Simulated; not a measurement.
# 1T-PbClBr bilayer (AA) in a perpendicular field

Aim: how the 1T-PbClBr bilayer (AA) screens a field along its normal, and what the field does to its bands. A positive field points along +c.

Main program and level: unnamed code; plane-wave DFT, PBE-D3(BJ), built-in PAW, in the first sound run; inputs show where later runs differ.

This is a report of a sequence of runs, with most program output left out.

## Step 1: The structure

The cell holds 6 atoms: 2 Br, 2 Pb and 2 Cl. Its edges and angles: a = 3.500 Å, b = 3.500 Å, c = 49.234 Å, α = 90.0°, β = 90.0°, γ = 120.0°. Regions: layer 1: 1T-PbClBr, 3 atoms (1 Br, 1 Pb and 1 Cl); layer 2: 1T-PbClBr, 3 atoms (1 Br, 1 Pb and 1 Cl). Vacuum lies along c.

## Step 2: Relaxation

The starting cell is a guess, so the in-plane lattice and the atoms are relaxed first, with the slab cut off from its images along the normal.

Contents of input.yaml:

```yaml
crystal:
  lattice:
    - [3.499742, 0.0, 0.0]
    - [-1.749871, 3.0308654787, 0.0]
    - [0.0, 0.0, 49.2336116188]
  atoms:
    - { symbol: Br, position: [0.6666666667, 0.3333333333, 0.4072421125] }
    - { symbol: Pb, position: [0.0, 0.0, 0.4407017039] }
    - { symbol: Cl, position: [0.3333333333, 0.6666666667, 0.4680096595] }
    - { symbol: Br, position: [0.6666666667, 0.3333333333, 0.5319903405] }
    - { symbol: Pb, position: [0.0, 0.0, 0.565449932] }
    - { symbol: Cl, position: [0.3333333333, 0.6666666667, 0.5927578875] }
  periodic: [true, true, false]
kpoints:
  mp_grid: { grid: [12, 12, 1] }
hamiltonian:
  xc: pbe
  dispersion: d3bj
scf:
  occupations: { method: fermi_dirac, width: 0.05 }
  convergence: { dr2_threshold: 1.0e-09 }
relax:
  f_tol: 0.004
  max_steps: 90
  cell: {}
output:
  write_potential: true
  write_density: true
  volumetric_format: npy
```

Command:

```sh
> dft run input.yaml --threads 4 --pin off --max-ram 6144MiB --backend cpu --events-out ev --progress --plain --runs-dir out
```

Elapsed: 1.7 min, on 4 threads of AMD EPYC 9R14 (Zen 4), shared host; peak memory 1.4 GiB.

Step by step:

```tsv
step	energy less that of the first step (eV)	largest force component (eV/Å)	volume (Å³)
1	0.0000	6.7747	522.23
2	-4.9574	3.7098	545.34
3	-7.3489	1.3041	586.93
4	-8.3032	0.4194	642.96
5	-8.7227	0.0573	700.67
6	-8.8483	0.0648	761.51
7	-8.8493	0.0309	760.55
8	-8.8495	0.0012	760.97
9*	-8.9499	0.0018	760.97
10	-8.9852	0.0074	785.44
11	-8.9993	0.0347	815.30
12	-9.0000	0.0076	815.88
13	-9.0003	0.0025	815.81
14	-9.0003	0.0004	816.38
15*	-9.0013	0.0004	816.38
```

Relaxation steps marked * repeat the geometry before them on a plane-wave basis chosen anew for their cell, so energy and pressure can jump there.

Forces are held to the 6 operations that the run works with; a distortion that breaks them can't arise in this run.

```tsv
cell as run	before	after	change
a (Å)	3.500	4.376	+25.0 %
b (Å)	3.500	4.376	+25.0 %
```

The atoms that moved most (Å, along periodic axes as changes of fractional coordinates times the final cell, across vacuum about the mean position):

```tsv
atom	dx	dy	dz	length
Cl3	0.000	0.000	0.166	0.166
Br4	0.000	0.000	-0.149	0.149
Pb5	0.000	0.000	-0.083	0.083
Cl6	0.000	0.000	0.052	0.052
Pb2	0.000	0.000	0.043	0.043
Br1	0.000	0.000	-0.030	0.030
```

The relaxed structure:

```cif
data_structure
_symmetry_space_group_name_H-M 'P 1'
_symmetry_Int_Tables_number 1
_cell_length_a 4.3757
_cell_length_b 4.3757
_cell_length_c 49.2336
_cell_angle_alpha 90.000
_cell_angle_beta 90.000
_cell_angle_gamma 120.000
_cell_volume 816.38
loop_
_atom_site_label
_atom_site_type_symbol
_atom_site_fract_x
_atom_site_fract_y
_atom_site_fract_z
_atom_site_occupancy
Br1 Br 0.66667 0.33333 0.40664 1
Pb2 Pb 0.00000 0.00000 0.44159 1
Cl3 Cl 0.33333 0.66667 0.47138 1
Br4 Br 0.66667 0.33333 0.52897 1
Pb5 Pb 0.00000 0.00000 0.56377 1
Cl6 Cl 0.33333 0.66667 0.59382 1
```

This step gave:

| Item | Value |
| --- | --- |
| gap on the k-mesh | 2.776 eV |

The lattice constant a goes from 3.500 to 4.376 Å.

## Step 3: Atoms held, field 0, start network

A sawtooth potential applies the field, turning back in the middle of the vacuum. With the dipole correction the typed value is the field outside the slab. The induced dipole is small, so the SCF threshold is tight.

The cell differs from the one that the last finished run ended in (c 49.234 → 27.216 Å).

Contents of input.yaml:

```yaml
crystal:
  lattice:
    - [4.3757140905, 0.0, 0.0]
    - [-2.1878570452, 3.789479562, 0.0]
    - [0.0, 0.0, 27.2156388092]
  atoms:
    - { symbol: Br, position: [0.6666666667, 0.3333333333, 0.3306922194] }
    - { symbol: Pb, position: [0.0, 0.0, 0.3939177387] }
    - { symbol: Cl, position: [0.3333333333, 0.6666666667, 0.4478133212] }
    - { symbol: Br, position: [0.6666666667, 0.3333333333, 0.5519945107] }
    - { symbol: Pb, position: [0.0, 0.0, 0.6149503287] }
    - { symbol: Cl, position: [0.3333333333, 0.6666666667, 0.6693077806] }
kpoints:
  mp_grid: { grid: [18, 18, 1] }
  band_path:
    path: [[0, 0, 0], [0.5, 0, 0], [0.33333333, 0.33333333, 0], [0, 0, 0]]
    npoints: 16
hamiltonian:
  xc: pbe
  dispersion: d3bj
scf:
  occupations: { method: fermi_dirac, width: 0.05 }
  convergence: { dr2_threshold: 1.0e-10 }
efield:
  axis: 3
  dipole_correction: true
  ramp_position: 0.97
  ramp_width: 0.06
  amplitude: 0
output:
  dos: { projected: true, e_range: [-6, 5] }
  bader: true
  write_potential: true
  write_density: true
  volumetric_format: npy
  elf: true
```

The job ended after 20 s (4 threads; peak memory 1.1 GiB; 80 s of CPU time).

This step gave:

| Item | Value |
| --- | --- |
| dipole along the normal | -0.01110 e·Å |
| gap along the path | 2.776 eV |
| smallest direct gap along the path | 3.020 eV |
| step between the vacuum levels | 0.1211 eV |
| ionisation energy, upper face | 7.109 eV |
| electron affinity, upper face | 4.334 eV |
| ionisation energy, lower face | 6.988 eV |
| gap, the smaller of path and mesh | 2.776 eV |

Running mean over a fixed 2.7 Å (it still follows the layers) of the planar mean; the ramp of the sawtooth is left out. Table of electron's electrostatic potential energy less the Fermi level by z:

```tsv
z (Å)	electron's electrostatic potential energy less the Fermi level (eV)
4	5.54
5	5.54
6	5.52
7	5.02
8	1.48
9	-1.79
10	-4.79
11	-4.30
12	-2.07
13	1.38
14	0.900
15	-1.73
16	-4.78
17	-4.22
18	-2.05
19	1.89
20	4.93
21	5.64
22	5.66
23	5.66
24	5.66
```

The density of states has structure finer than the step of the table below, so its rows give means over 0.25 eV, whole bins alone (the curve runs from -6 to 2.79 eV). Peaks (eV: height): -4.150: 12.0, -4.100: 12.2, -3.440: 16.4, -2.830: 10.5, -2.660: 26.1, -2.420: 41.5, -1.670: 19.6.

Density of states against energy, zero at the Fermi level of the run, which the smearing sets inside the gap; means over each step:

```tsv
energy (eV)	density of states (states/eV a cell)
-4.75	0
-4.50	2.23
-4.25	6.29
-4.00	7.01
-3.75	8.34
-3.50	9.80
-3.25	8.70
-3.00	4.79
-2.75	11.3
-2.50	16.5
-2.25	5.33
-2.00	1.01
-1.75	10.5
-1.50	2.72
-1.25	0
-1.00	0
-0.75	0
-0.50	0
-0.25	0
0.00	0
0.25	0
0.50	0
0.75	0
1.00	0
1.25	0.0251
1.50	0.430
1.75	0.812
2.00	1.81
2.25	4.60
2.50	3.99
```

Projected DOS per atom over height of the atomic layer and energy from the Fermi level. Layers: Br Pb Cl Br Pb Cl from below.

Ten even steps from '0' (0.00 states/eV) to '9' (5.53 states/eV), each cell a mean:
```
020020
020020
000000
000000
000000
000000
000000
000000
000000
000000
000000
412312
201301
903704
102103
115215
114113
113112
000000
000000
000000
000000
```
Columns: height of the atomic layer (Å) from 9 to 18.2 (not evenly spaced); rows upwards: energy from the Fermi level (eV) from -5.96 to 2.77.

The electronic bands at the labelled points (eV, zero at the Fermi level of the run, which the smearing sets inside the gap):

```tsv
point	band 25	band 26	band 27	band 28	band 29	band 30	band 31	band 32
Γ	-2.35	-2.35	-2.14	-1.69	1.33	1.50	3.00	3.00
halfway	-2.38	-2.35	-1.81	-1.60	2.03	2.26	3.01	3.20
M	-2.52	-2.42	-1.90	-1.81	2.22	2.32	3.63	3.73
halfway	-2.49	-2.38	-1.71	-1.64	2.66	2.72	3.47	3.59
K	-2.45	-2.35	-1.69	-1.45	3.07	3.23	3.38	3.44
halfway	-2.47	-2.30	-1.67	-1.61	2.47	2.58	2.76	2.99
Γ	-2.35	-2.35	-2.14	-1.69	1.33	1.50	3.00	3.00
```

ELF in the ca plane at fractional y = 0.000, with atoms of Pb within 0.2 Å of it. It is the smooth field of the valence electrons, not physical close to the nuclei.

Ten even steps from '0' (0.00) to '9' (0.75), each cell a mean:
```
00000000000000000000135300354100000002452014
00000000000000000000124544542100000001355445
00000000000000000122212455421110001222234553
00000000000000012466642222223431003565322221
00000000000000024689974100146762004898631012
00000000000000125799996200268973005999841013
00000000000000024799985200258872005899741013
00000000000000013578752111124652003787421111
00000000000000001244322344321220002443223432
00000000000000000011123555542000000111245555
00000000000000000000135422453100000001453125
00000000000000000000145200254200000002451004
```
Columns run along c (16.0 Å, from fractional 0.07 to 0.66 of the cell), rows up along a (4.4 Å). Atoms in or near the plane, at fractional coordinates: Pb at (0.39, 0.00), Pb at (0.61, 0.00).

Electrostatic potential energy in the ca plane at fractional y = 0.000, with atoms of Pb within 0.2 Å of it. With pseudopotentials it is smooth inside the atoms' cores, unlike the true potential.

Values in eV, 7 rows by 16 columns, each cell a mean:
```
  4   4   4   4   4   4   4  -1 -32 -35  -3   3   4   0 -30 -36
  4   4   4   4   4   4   4   1 -10 -13   1   4   4   2  -9 -14
  4   4   4   4   4   4   3   1   1   1   2   4   3   2   1   0
  4   4   4   4   4   4   3   1   2   2   2   4   3   1   2   2
  4   4   4   4   4   4   3   2  -1  -1   2   4   4   2  -1  -1
  4   4   4   4   4   4   4   1 -18 -23   0   3   4   1 -17 -25
  4   4   4   4   4   4   4  -1 -33 -35  -5   3   3   0 -32 -35
```
Columns run along c (16.0 Å, from fractional 0.07 to 0.66 of the cell; values clipped at the 3rd and 97th percentile), rows up along a (4.4 Å). Atoms in or near the plane, at fractional coordinates: Pb at (0.39, 0.00), Pb at (0.61, 0.00).

Valence density in the ca plane at fractional y = 0.000, with atoms of Pb within 0.2 Å of it. It is the smooth field of the valence electrons, not physical close to the nuclei.

Ten steps, logarithmic in the rise over the least value, from '0' (0.00 × 1e0 e/Å³) to '9' (8.91 × 1e0 e/Å³), each cell a mean:
```
00000000000000000000125799752100000001368987
00000000000000000000113677631000000001246775
00000000000000000000112344321100000011124443
00000000000000000011111222211110000111112221
00000000000000000012221111112211001122211111
00000000000000000112221101112211001222211011
00000000000000000112221111112211001222211111
00000000000000000011211111111110001112111111
00000000000000000001112233221100000111123332
00000000000000000000113566531000000001235654
00000000000000000000124788742000000001257886
00000000000000000000125899852100000001368997
```
Columns run along c (16.0 Å, from fractional 0.07 to 0.66 of the cell), rows up along a (4.4 Å). Atoms in or near the plane, at fractional coordinates: Pb at (0.39, 0.00), Pb at (0.61, 0.00).

The gap is 2.78 eV, with the valence edge 7.11 eV and the conduction edge 4.33 eV under the upper vacuum level. Spin-orbit coupling, left out in this run, matters for the bands of elements this heavy.

## Step 4: Atoms held, field 0.03 V/Å

input.yaml, as its differences from that of step 3:

```diff
@@ -28,6 +28,4 @@
   ramp_width: 0.06
-  amplitude: 0
+  amplitude: 0.03
 output:
-  dos: { projected: true, e_range: [-6, 5] }
-  bader: true
   write_potential: true
@@ -35,2 +33 @@
   volumetric_format: npy
-  elf: true
```

Run time: 15 s. Hardware: 4 threads; peak memory 1.1 GiB.

The dipole is 0.0128 e·Å, 0.0239 e·Å from its value without field, and the gap 2.758 eV.

## Step 5: Single point, field -0.03 V/Å

input.yaml, as its differences from that of step 4:

```diff
@@ -28,3 +28,3 @@
   ramp_width: 0.06
-  amplitude: 0.03
+  amplitude: -0.03
 output:
```

The job ended after 15 s (4 threads; peak memory 1.1 GiB).

The dipole is -0.0350 e·Å, -0.0239 e·Å from its value without field, and the gap 2.781 eV.

## Step 6: Single point, field 0.15 V/Å

input.yaml, as its differences from that of step 5:

```diff
@@ -26,5 +26,5 @@
   dipole_correction: true
-  ramp_position: 0.97
-  ramp_width: 0.06
-  amplitude: -0.03
+  ramp_position: 0.953
+  ramp_width: 0.0874
+  amplitude: 0.15
 output:
```

It took 15 s on 4 threads; peak memory 1.1 GiB.

The dipole is 0.108 e·Å, 0.119 e·Å from its value without field, and the gap 2.618 eV.

## Step 7: Single point, field 0.25 V/Å

input.yaml, as its differences from that of step 6:

```diff
@@ -28,3 +28,3 @@
   ramp_width: 0.0874
-  amplitude: 0.15
+  amplitude: 0.25
 output:
```

It took 15 s on 4 threads; peak memory 1.1 GiB.

The dipole is 0.188 e·Å, 0.199 e·Å from its value without field, and the gap 2.468 eV.

## Step 8: Single point, field -0.25 V/Å

input.yaml, as its differences from that of step 7:

```diff
@@ -28,4 +28,6 @@
   ramp_width: 0.0874
-  amplitude: 0.25
+  amplitude: -0.25
 output:
+  dos: { projected: true, e_range: [-6, 5] }
+  bader: true
   write_potential: true
@@ -33 +35,2 @@
   volumetric_format: npy
+  elf: true
```

Wall time 22 s (4 threads); peak memory 1.1 GiB.

The dipole is -0.210 e·Å, -0.199 e·Å from its value without field, and the gap 2.543 eV.

## Step 9: Response, atoms held

This step: plane-wave DFT, PBE-D3(BJ), built-in PAW; response to a field along the normal, atoms held.

The dipoles give the slope, and the difference of two potentials shows where the field is screened.

This step gave:

```
equivalent conductor thickness p/(ε₀AE) : 8.688 Å
distance between the outer atoms        : 9.216 Å
```

Dipole of the cell against applied field:

```tsv
applied field (V/Å)	dipole of the cell (e·Å)
-0.250	-0.210
-0.030	-0.0350
0.000	-0.0111
0.030	0.0128
0.150	0.108
0.250	0.188
```

Local field over the applied field, running mean. From the potentials at -0.03 and 0.03 V/Å; running mean over 2.5 Å. Table of local field over applied field by z:

```tsv
z (Å)	local field over applied field
4.5	0.999
5.0	0.998
5.5	0.993
6.0	0.979
6.5	0.941
7.0	0.855
7.5	0.720
8.0	0.560
8.5	0.398
9.0	0.261
9.5	0.175
10.0	0.141
10.5	0.134
11.0	0.153
11.5	0.198
12.0	0.273
12.5	0.369
13.0	0.446
13.5	0.468
14.0	0.437
14.5	0.358
15.0	0.257
15.5	0.181
16.0	0.145
16.5	0.134
17.0	0.150
17.5	0.193
18.0	0.275
18.5	0.404
19.0	0.562
19.5	0.716
20.0	0.847
20.5	0.936
21.0	0.978
21.5	0.993
22.0	0.998
22.5	0.999
23.0	1.000
```

Electrons, planar mean, per unit field. Induced electron density against z:

```tsv
z (Å)	induced electron density (e/Å³ per V/Å)
4.5	2.0e-6
5.0	7.4e-6
5.5	2.6e-5
6.0	8.9e-5
6.5	2.8e-4
7.0	8.0e-4
7.5	0.00196
8.0	0.00321
8.5	0.00216
9.0	9.8e-4
9.5	3.8e-4
10.0	-3.2e-4
10.5	-2.6e-4
11.0	2.8e-4
11.5	-3.9e-4
12.0	-0.00105
12.5	-0.00174
13.0	-0.00214
13.5	-1.1e-4
14.0	0.00224
14.5	0.00206
15.0	9.9e-4
15.5	4.0e-4
16.0	-2.6e-4
16.5	-2.6e-4
17.0	3.1e-4
17.5	-2.7e-4
18.0	-0.00109
18.5	-0.00184
19.0	-0.00301
19.5	-0.00210
20.0	-8.8e-4
20.5	-3.1e-4
21.0	-9.4e-5
21.5	-2.7e-5
22.0	-7.4e-6
22.5	-2.0e-6
23.0	-5.0e-7
```

The smaller of the gaps on the path and on the k-mesh, counted as 0 under 0.03 eV. Gap against applied field:

```tsv
applied field (V/Å)	gap (eV)
-0.250	2.54
-0.030	2.78
0.000	2.78
0.030	2.76
0.150	2.62
0.250	2.47
```

By hand: between -0.03 and 0.03 V/Å the dipole changes by 0.04777 e·Å, a slope of 0.7961 e·Å²/V. A perfect conductor of thickness t has p = ε₀AEt, so t = 180.95 × 0.7961 / 16.582 = 8.69 Å (e/ε₀ = 180.95 V·Å, A in Å²).

The induced dipole is that of a conductor 8.69 Å thick.

## Step 10: With spin-orbit coupling, k-mesh 12×12×1

This step: plane-wave DFT, PBE, fully relativistic PAW with spin-orbit coupling.

Heavy atoms split their bands by spin-orbit coupling, so this run uses fully relativistic files and two-component states.

Contents of input.yaml:

```yaml
crystal:
  lattice:
    - [4.3757140905, 0.0, 0.0]
    - [-2.1878570452, 3.789479562, 0.0]
    - [0.0, 0.0, 27.2156388092]
  atoms:
    - { symbol: Br, position: [0.6666666667, 0.3333333333, 0.3306922194] }
    - { symbol: Pb, position: [0.0, 0.0, 0.3939177387] }
    - { symbol: Cl, position: [0.3333333333, 0.6666666667, 0.4478133212] }
    - { symbol: Br, position: [0.6666666667, 0.3333333333, 0.5519945107] }
    - { symbol: Pb, position: [0.0, 0.0, 0.6149503287] }
    - { symbol: Cl, position: [0.3333333333, 0.6666666667, 0.6693077806] }
kpoints:
  mp_grid: { grid: [12, 12, 1] }
  band_path: { path: [[0, 0, 0], [0.12, 0, 0]], npoints: 24 }
hamiltonian:
  xc: pbe
  pseudopotentials: { kind: paw_fr }
magnetization:
  noncollinear: true
  spin_orbit: true
scf:
  occupations: { method: fermi_dirac, width: 0.05 }
  convergence: { dr2_threshold: 1.0e-09 }
efield:
  axis: 3
  dipole_correction: true
  ramp_position: 0.97
  ramp_width: 0.06
  amplitude: 0
output:
  write_potential: true
  write_density: true
  volumetric_format: npy
```

Run time: 54 s. Hardware: 4 threads; peak memory 3 GiB; 3.5 min of CPU time.

This step gave:

* gap on the k-mesh: 2.206 eV
* dipole along the normal: -0.02005 e·Å
* gap along the path: 2.429 eV
* smallest direct gap along the path: 2.477 eV
* step between the vacuum levels: 0.2188 eV
* ionisation energy, upper face: 7.064 eV
* electron affinity, upper face: 4.859 eV
* ionisation energy, lower face: 6.846 eV
* gap, the smaller of path and mesh: 2.206 eV

The electronic bands at the labelled points (eV, zero at the Fermi level of the run, which the smearing sets inside the gap):

```tsv
point	band 53	band 54	band 55	band 56	band 57	band 58	band 59	band 60
Γ	-1.85	-1.85	-1.42	-1.42	1.06	1.06	1.23	1.23
halfway	-1.82	-1.71	-1.44	-1.39	1.13	1.16	1.28	1.32
end	-1.68	-1.55	-1.46	-1.37	1.32	1.38	1.42	1.52
```

The gap is 2.21 eV, with the valence edge 7.06 eV and the conduction edge 4.86 eV under the upper vacuum level.

## Step 11: Spin splitting near the zone centre, field 0

This step: plane-wave DFT, PBE, fully relativistic PAW with spin-orbit coupling; spin splitting near the zone centre.

Levels that meet at the zone centre are followed outwards; a split that grows in proportion to k gives the Rashba parameter as ΔE/2k.

Numbers from this step:

| Property | Result |
| --- | --- |
| largest split over 2k that stays linear in k | 0.7328 eV Å |

Groups of levels that meet at the zone centre and whose split, tested at two k, grows in proportion to k or stays under 1 meV; groups that fail this test are left out. Spin splitting, by row:

```tsv
level at the first point (eV from the Fermi level)	states	split at k = 0.033 1/A (eV)	split over 2k (eV Å)
-2.328	2	0.0223	0.3362
-2.249	2	0.0458	0.6906
-1.851	2	0.0486	0.7328
-1.418	2	0.0206	0.3106
1.064	2	0.0082	0.1236
1.233	2	0.0148	0.2232
```

(Part 1 of 2 ends here.)

[Logs are printed without paths, hosts, clocks, repeated set-up lines and the standing remarks that a program may print on its own settings, such as how far it seeks lower states.]

[Hosts, paths, dates, database ids (printed as entryN), source tags and the programs' standing remarks are cut or masked in the printed files.]

[Maps of the electrostatic potential energy from the program leave out the sawtooth potential of an applied field or a dipole correction, so their vacuum need not be flat; planar profiles and work functions include it.]

[The density of states shown here was stored with 400 of the rows of the run's finer table, so its peaks can read low, often by over a quarter, or be missed, and its means over a window can be off by a tenth or more.]
